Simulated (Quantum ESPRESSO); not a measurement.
**Band extrema and thermoelectric coefficients of AlN (2H polytype, cell built by hand)**

How do electrons and holes move in AlN (2H polytype, cell built by hand)? Find the band edges, their curvature and the transport coefficients against doping.

Program: Quantum ESPRESSO 7.5. Level of theory: DFT PBEsol, scalar-relativistic, plane waves, GBRV ultrasoft pseudopotentials. Results are calculated unless marked as measured.

## 1. The starting structure

It takes space group P6_3mc (No. 186, hexagonal). Conventional cell: a = 3.112 Å, b = 3.112 Å, c = 5.082 Å, α = 90.00°, β = 90.00°, γ = 120.00°. Nearest to Al lie 4 N at 1.91 Å. Nearest to N lie 4 Al at 1.91 Å. Farther neighbours and most contacts between anions are not listed.

## 2. A first look on a coarse mesh

A cheap first run: it tells metal from semiconductor and sets the mesh and the occupations of what follows.

probe.in reads:

```
 &control
    calculation='scf',
    prefix='x',
    outdir='./tmp',
    pseudo_dir='./pseudo',
    tprnfor=.true.,
    tstress=.true.,
    verbosity='high',
 /
 &system
    ibrav=0,
    nat=4,
    ntyp=2,
    ecutwfc=45.0,
    ecutrho=270.0,
    occupations='smearing',
    smearing='gaussian',
    degauss=0.01,
 /
 &electrons
    conv_thr=1.0d-07,
    mixing_beta=0.7,
    electron_maxstep=100,
 /
ATOMIC_SPECIES
 Al     26.9815  Al.upf
 N      14.0070  N.upf
CELL_PARAMETERS angstrom
     3.112000000    0.000000000    0.000000000
    -1.556000000    2.695071000    0.000000000
     0.000000000    0.000000000    5.081875000
ATOMIC_POSITIONS crystal
 Al     0.333333000   0.666667000   0.000000000
 Al     0.666667000   0.333333000   0.500000000
 N      0.333333000   0.666667000   0.375000000
 N      0.666667000   0.333333000   0.875000000
K_POINTS automatic
 6 6 4 0 0 0
```

The run is started by

```
OMP_NUM_THREADS=1 mpirun -n 4 pw.x -nk 4 -in probe.in > probe.out
```

The program printed:

```text
Program PWSCF v.7.5

     This program is part of the open-source Quantum ESPRESSO suite
     for quantum simulation of materials; please cite
         "P. Giannozzi et al., J. Phys.:Condens. Matter 21 395502 (2009);
         "P. Giannozzi et al., J. Phys.:Condens. Matter 29 465901 (2017);
         "P. Giannozzi et al., J. Chem. Phys. 152 154105 (2020);
     in publications or presentations arising from this work. More details at

     Message from routine setup:
     using ibrav=0 with symmetry is DISCOURAGED, use correct ibrav instead

     G-vector sticks info
     --------------------
     sticks:   dense  smooth     PW     G-vecs:    dense   smooth      PW
     Sum         649     433    127                21615    11753    1985

     Using Slab Decomposition

     bravais-lattice index     =            0
     lattice parameter (alat)  =       5.8808  a.u.
     unit-cell volume          =     287.6275 (a.u.)^3
     number of atoms/cell      =            4
     number of atomic types    =            2
     number of electrons       =        16.00
     number of Kohn-Sham states=           12
     kinetic-energy cutoff     =      45.0000  Ry
     charge density cutoff     =     270.0000  Ry
     scf convergence threshold =      1.0E-07
     mixing beta               =       0.7000
     number of iterations used =            8  plain     mixing
     Exchange-correlation= SLA  PW   PSX  PSC
                           (   1   4  10   8   0   0   0)

     celldm(1)=   5.880828  celldm(2)=   0.000000  celldm(3)=   0.000000
     celldm(4)=   0.000000  celldm(5)=   0.000000  celldm(6)=   0.000000

     crystal axes: (cart. coord. in units of alat)
               a(1) = (   1.000000   0.000000   0.000000 )
               a(2) = (  -0.500000   0.866025   0.000000 )
               a(3) = (   0.000000   0.000000   1.632993 )

     reciprocal axes: (cart. coord. in units 2 pi/alat)
               b(1) = (  1.000000  0.577350 -0.000000 )
               b(2) = (  0.000000  1.154701  0.000000 )
               b(3) = (  0.000000 -0.000000  0.612372 )

     PseudoPot. # 1 for Al read from file:
     ./pseudo/Al.upf
     Pseudo is Ultrasoft + core correction, Zval =  3.0
     Using radial grid of  893 points,  3 beta functions with:
                l(1) =   0
                l(2) =   1
                l(3) =   2
     Q(r) pseudized with  8 coefficients,  rinner =    0.900   0.900   0.900
                                                       0.900   0.900

     PseudoPot. # 2 for N  read from file:
     ./pseudo/N.upf
     Pseudo is Ultrasoft + core correction, Zval =  5.0
     Using radial grid of  729 points,  4 beta functions with:
                l(1) =   0
                l(2) =   0
                l(3) =   1
                l(4) =   1
     Q(r) pseudized with  8 coefficients,  rinner =    0.900   0.900   0.900

     atomic species   valence    mass     pseudopotential
     Al                3.00    26.98150     Al( 1.00)
     N                 5.00    14.00700     N ( 1.00)

     12 Sym. Ops. (no inversion) found ( 6 have fractional translation)

                                    s                        frac. trans.

      isym =  1     identity

 cryst.   s( 1) = (     1          0          0      )
                  (     0          1          0      )
                  (     0          0          1      )

 cart.    s( 1) = (  1.0000000  0.0000000  0.0000000 )
                  (  0.0000000  1.0000000  0.0000000 )
                  (  0.0000000  0.0000000  1.0000000 )

      isym =  2     180 deg rotation - cart. axis [0,0,1]

 cryst.   s( 2) = (    -1          0          0      )    f =(  0.0000000 )
                  (     0         -1          0      )       (  0.0000000 )
                  (     0          0          1      )       ( -0.5000000 )

 cart.    s( 2) = ( -1.0000000  0.0000000  0.0000000 )    f =( -0.0000000 )
                  (  0.0000000 -1.0000000  0.0000000 )       (  0.0000000 )
                  (  0.0000000  0.0000000  1.0000000 )       ( -0.8164966 )

      isym =  3      60 deg rotation - cryst. axis [0,0,1]

 cryst.   s( 3) = (     1          1          0      )    f =(  0.0000010 )
                  (    -1          0          0      )       (  0.0000000 )
                  (     0          0          1      )       ( -0.5000000 )

 cart.    s( 3) = (  0.5000000 -0.8660254  0.0000000 )    f =(  0.0000010 )
                  (  0.8660254  0.5000000  0.0000000 )       (  0.0000000 )
                  (  0.0000000  0.0000000  1.0000000 )       ( -0.8164966 )

      isym =  4      60 deg rotation - cryst. axis [0,0,-1]

 cryst.   s( 4) = (     0         -1          0      )    f =(  0.0000000 )
                  (     1          1          0      )       ( -0.0000010 )
                  (     0          0          1      )       ( -0.5000000 )

 cart.    s( 4) = (  0.5000000  0.8660254  0.0000000 )    f =(  0.0000005 )
                  ( -0.8660254  0.5000000  0.0000000 )       ( -0.0000009 )
                  (  0.0000000  0.0000000  1.0000000 )       ( -0.8164966 )

      isym =  5     120 deg rotation - cryst. axis [0,0,1]

 cryst.   s( 5) = (     0          1          0      )
                  (    -1         -1          0      )
                  (     0          0          1      )

 cart.    s( 5) = ( -0.5000000 -0.8660254  0.0000000 )
                  (  0.8660254 -0.5000000  0.0000000 )
                  (  0.0000000  0.0000000  1.0000000 )

      isym =  6     120 deg rotation - cryst. axis [0,0,-1]

 cryst.   s( 6) = (    -1         -1          0      )
                  (     1          0          0      )
                  (     0          0          1      )

 cart.    s( 6) = ( -0.5000000  0.8660254  0.0000000 )
                  ( -0.8660254 -0.5000000  0.0000000 )
                  (  0.0000000  0.0000000  1.0000000 )

      isym =  7     inv. 180 deg rotation - cart. axis [0,1,0]

 cryst.   s( 7) = (     1          0          0      )    f =(  0.0000010 )
                  (    -1         -1          0      )       (  0.0000000 )
                  (     0          0          1      )       ( -0.5000000 )

 cart.    s( 7) = (  1.0000000  0.0000000  0.0000000 )    f =(  0.0000010 )
                  (  0.0000000 -1.0000000  0.0000000 )       (  0.0000000 )
                  (  0.0000000  0.0000000  1.0000000 )       ( -0.8164966 )

      isym =  8     inv. 180 deg rotation - cart. axis [1,0,0]

 cryst.   s( 8) = (    -1          0          0      )
                  (     1          1          0      )
                  (     0          0          1      )

[...]
occupation numbers
[...]
k = 0.0000-0.5774 0.0000 (  1464 PWs)   bands (ev):

[...]
occupation numbers
[...]
k = 0.0000-0.5774 0.1531 (  1476 PWs)   bands (ev):

[...]
occupation numbers
[...]
k = 0.0000-0.5774-0.3062 (  1464 PWs)   bands (ev):

[...]
occupation numbers
[...]
k = 0.1667 0.2887 0.0000 (  1458 PWs)   bands (ev):

[...]
occupation numbers
[...]
k = 0.1667 0.2887 0.1531 (  1470 PWs)   bands (ev):

[...]
occupation numbers
[...]
k = 0.1667 0.2887-0.3062 (  1478 PWs)   bands (ev):

[...]
occupation numbers
[...]
k = 0.1667 0.4811 0.0000 (  1465 PWs)   bands (ev):

[...]
occupation numbers
[...]
k = 0.1667 0.4811 0.1531 (  1463 PWs)   bands (ev):

[...]
occupation numbers
[...]
k = 0.1667 0.4811-0.3062 (  1466 PWs)   bands (ev):

    -5.9390  -5.9390   1.6817   1.6817   4.2206   4.2206   5.7102   5.7102
    12.7684  12.7684  15.8677  15.8677

     occupation numbers
     1.0000   1.0000   1.0000   1.0000   1.0000   1.0000   1.0000   1.0000
     0.0000   0.0000   0.0000   0.0000

          k = 0.3333 0.5774 0.0000 (  1458 PWs)   bands (ev):

    -5.7442  -5.7442   2.0314   3.0063   3.0063   4.3309   4.3739   4.3740
    11.5455  15.0193  16.2815  16.2816

     occupation numbers
     1.0000   1.0000   1.0000   1.0000   1.0000   1.0000   1.0000   1.0000
     0.0000   0.0000   0.0000   0.0000

          k = 0.3333 0.5774 0.1531 (  1467 PWs)   bands (ev):

    -5.7246  -5.7246   2.2775   2.3884   2.3884   3.8517   5.2381   5.2381
    12.3684  14.8263  15.1784  15.1785

     occupation numbers
     1.0000   1.0000   1.0000   1.0000   1.0000   1.0000   1.0000   1.0000
     0.0000   0.0000   0.0000   0.0000

          k = 0.3333 0.5774-0.3062 (  1440 PWs)   bands (ev):

    -5.7047  -5.7047   2.0128   2.0128   2.9618   2.9618   5.8962   5.8962
    13.9225  13.9225  14.3339  14.3339

     occupation numbers
     1.0000   1.0000   1.0000   1.0000   1.0000   1.0000   1.0000   1.0000
     0.0000   0.0000   0.0000   0.0000

     the Fermi energy is     8.3976 ev

!    total energy              =     -53.94138681 Ry
     estimated scf accuracy    <       0.00000002 Ry
     smearing contrib. (-TS)   =      -0.00000000 Ry
     internal energy E=F+TS    =     -53.94138681 Ry

     The total energy is F=E-TS. E is the sum of the following terms:
     one-electron contribution =      -2.51848821 Ry
     hartree contribution      =      11.32410856 Ry
     xc contribution           =     -19.53168216 Ry
     ewald contribution        =     -43.21532501 Ry

     convergence has been achieved in   9 iterations

     Forces acting on atoms (cartesian axes, Ry/au):

     atom    1 type  1   force =     0.00000000    0.00000000   -0.00826179
     atom    2 type  1   force =    -0.00000000    0.00000000   -0.00826179
     atom    3 type  2   force =    -0.00000000   -0.00000000    0.00826179
     atom    4 type  2   force =    -0.00000000    0.00000000    0.00826179
     The non-local contrib.  to forces
     atom    1 type  1   force =    -0.00000000   -0.00000000   -0.00617929
     atom    2 type  1   force =     0.00000000    0.00000000   -0.00617929
     atom    3 type  2   force =     0.00000000   -0.00000000    0.02763989
     atom    4 type  2   force =     0.00000000    0.00000000    0.02763989
     The ionic contribution  to forces
     atom    1 type  1   force =     0.00000707   -0.00000416    0.03438137
     atom    2 type  1   force =    -0.00000707    0.00000416    0.03438137
     atom    3 type  2   force =     0.00000745   -0.00000439   -0.03438137
     atom    4 type  2   force =    -0.00000745    0.00000439   -0.03438137
     The local contribution  to forces
     atom    1 type  1   force =    -0.00000110    0.00000069   -0.03713382
     atom    2 type  1   force =     0.00000329   -0.00000196   -0.03713942
     atom    3 type  2   force =     0.00002737   -0.00001578    0.01528058
     atom    4 type  2   force =    -0.00008210    0.00004738    0.01528103
     The core correction contribution to forces
[...]
The Hubbard contrib.    to forces
     atom    1 type  1   force =     0.00000000    0.00000000    0.00000000
     atom    2 type  1   force =     0.00000000    0.00000000    0.00000000
     atom    3 type  2   force =     0.00000000    0.00000000    0.00000000
     atom    4 type  2   force =     0.00000000    0.00000000    0.00000000
     The SCF correction term to forces
     atom    1 type  1   force =    -0.00000000    0.00000000    0.00000070
     atom    2 type  1   force =     0.00000000   -0.00000000    0.00000070
     atom    3 type  2   force =    -0.00000000    0.00000000   -0.00000150
     atom    4 type  2   force =     0.00000000   -0.00000000   -0.00000150

     Total force =     0.016524     Total SCF correction =     0.000002

     Computing stress (Cartesian axis) and pressure

          total   stress  (Ry/bohr**3)                   (kbar)     P=      -30.50
  -0.00013410  -0.00000000   0.00000000          -19.73       -0.00        0.00
  -0.00000000  -0.00013410   0.00000000           -0.00      -19.73        0.00
   0.00000000   0.00000000  -0.00035370            0.00        0.00      -52.03

     kinetic stress (kbar)   8828.09      0.00      0.00
                                0.00   8828.09     -0.00
                                0.00     -0.00   8785.26

     local   stress (kbar)  -3521.04     -0.01      0.00
                               -0.01  -3521.06     -0.00
                                0.00     -0.00  -3913.19

     nonloc. stress (kbar)   2641.67      0.00      0.00
                                0.00   2641.67      0.00
                                0.00      0.00   2634.23

     hartree stress (kbar)   1899.44     -0.00      0.00
                               -0.00   1899.44     -0.00
                                0.00     -0.00   1992.75

     exc-cor stress (kbar)    604.42      0.00     -0.00
                                0.00    604.42      0.00
                               -0.00      0.00    604.88

     corecor stress (kbar)  -2999.93     -0.00      0.00
                               -0.00  -2999.93     -0.00
                                0.00     -0.00  -2998.53

     ewald   stress (kbar)  -7472.38      0.02      0.00
                                0.02  -7472.36      0.00
                                0.00      0.00  -7157.44

     hubbard stress (kbar)      0.00      0.00      0.00
                                0.00      0.00      0.00
                                0.00      0.00      0.00

     DFT-D   stress (kbar)      0.00      0.00      0.00
[...]
XDM     stress (kbar)      0.00      0.00      0.00
[...]
dft-nl  stress (kbar)      0.00      0.00      0.00
                                0.00      0.00      0.00
                                0.00      0.00      0.00

     TS-vdW  stress (kbar)      0.00      0.00      0.00
                                0.00      0.00      0.00
                                0.00      0.00      0.00

     MDB     stress (kbar)      0.00      0.00      0.00
                                0.00      0.00      0.00
                                0.00      0.00      0.00

     3D-RISM stress (kbar)      0.00      0.00      0.00
                                0.00      0.00      0.00
                                0.00      0.00      0.00

     Writing all to output data dir ./tmp/x.save/ :
     XML data file, charge density, pseudopotentials, collected wavefunctions

   JOB DONE.
```

Run time: 3.5 s. Hardware: 4 MPI ranks of Intel Xeon at 2.70GHz, shared host; peak memory 0.08 GiB.

A gap read on the k-mesh alone can miss the band edges.

Numbers from this step:

```yaml
free_energy: -733.9100 eV
energy_per_atom: -183.4775 eV
volume_per_atom: 10.66 Å³
pressure: -3.050 GPa
gap_on_the_ground_state_mesh: 4.037 eV
```

Force by atom:

| atom | x (eV/Å) | y (eV/Å) | z (eV/Å) | size |
| --- | --- | --- | --- | --- |
| Al1 | 0.000 | 0.000 | -0.212 | 0.212 |
| Al2 | 0.000 | 0.000 | -0.212 | 0.212 |
| N3 | 0.000 | 0.000 | 0.212 | 0.212 |
| N4 | 0.000 | 0.000 | 0.212 | 0.212 |

The cell starts stretched (-3.0 GPa), and the mesh shows a gap of 4.04 eV.

(Part 1 of 6 ends here.)

[Launcher and loader lines and one remark on files are left out of these logs.]

[Logs are printed without paths, hosts, clocks, repeated set-up lines and the standing remarks that a program may print on its own settings, such as how far it seeks lower states.]

[Hosts, paths, dates, database ids (printed as entryN), source tags and the programs' standing remarks are cut or masked in the printed files.]
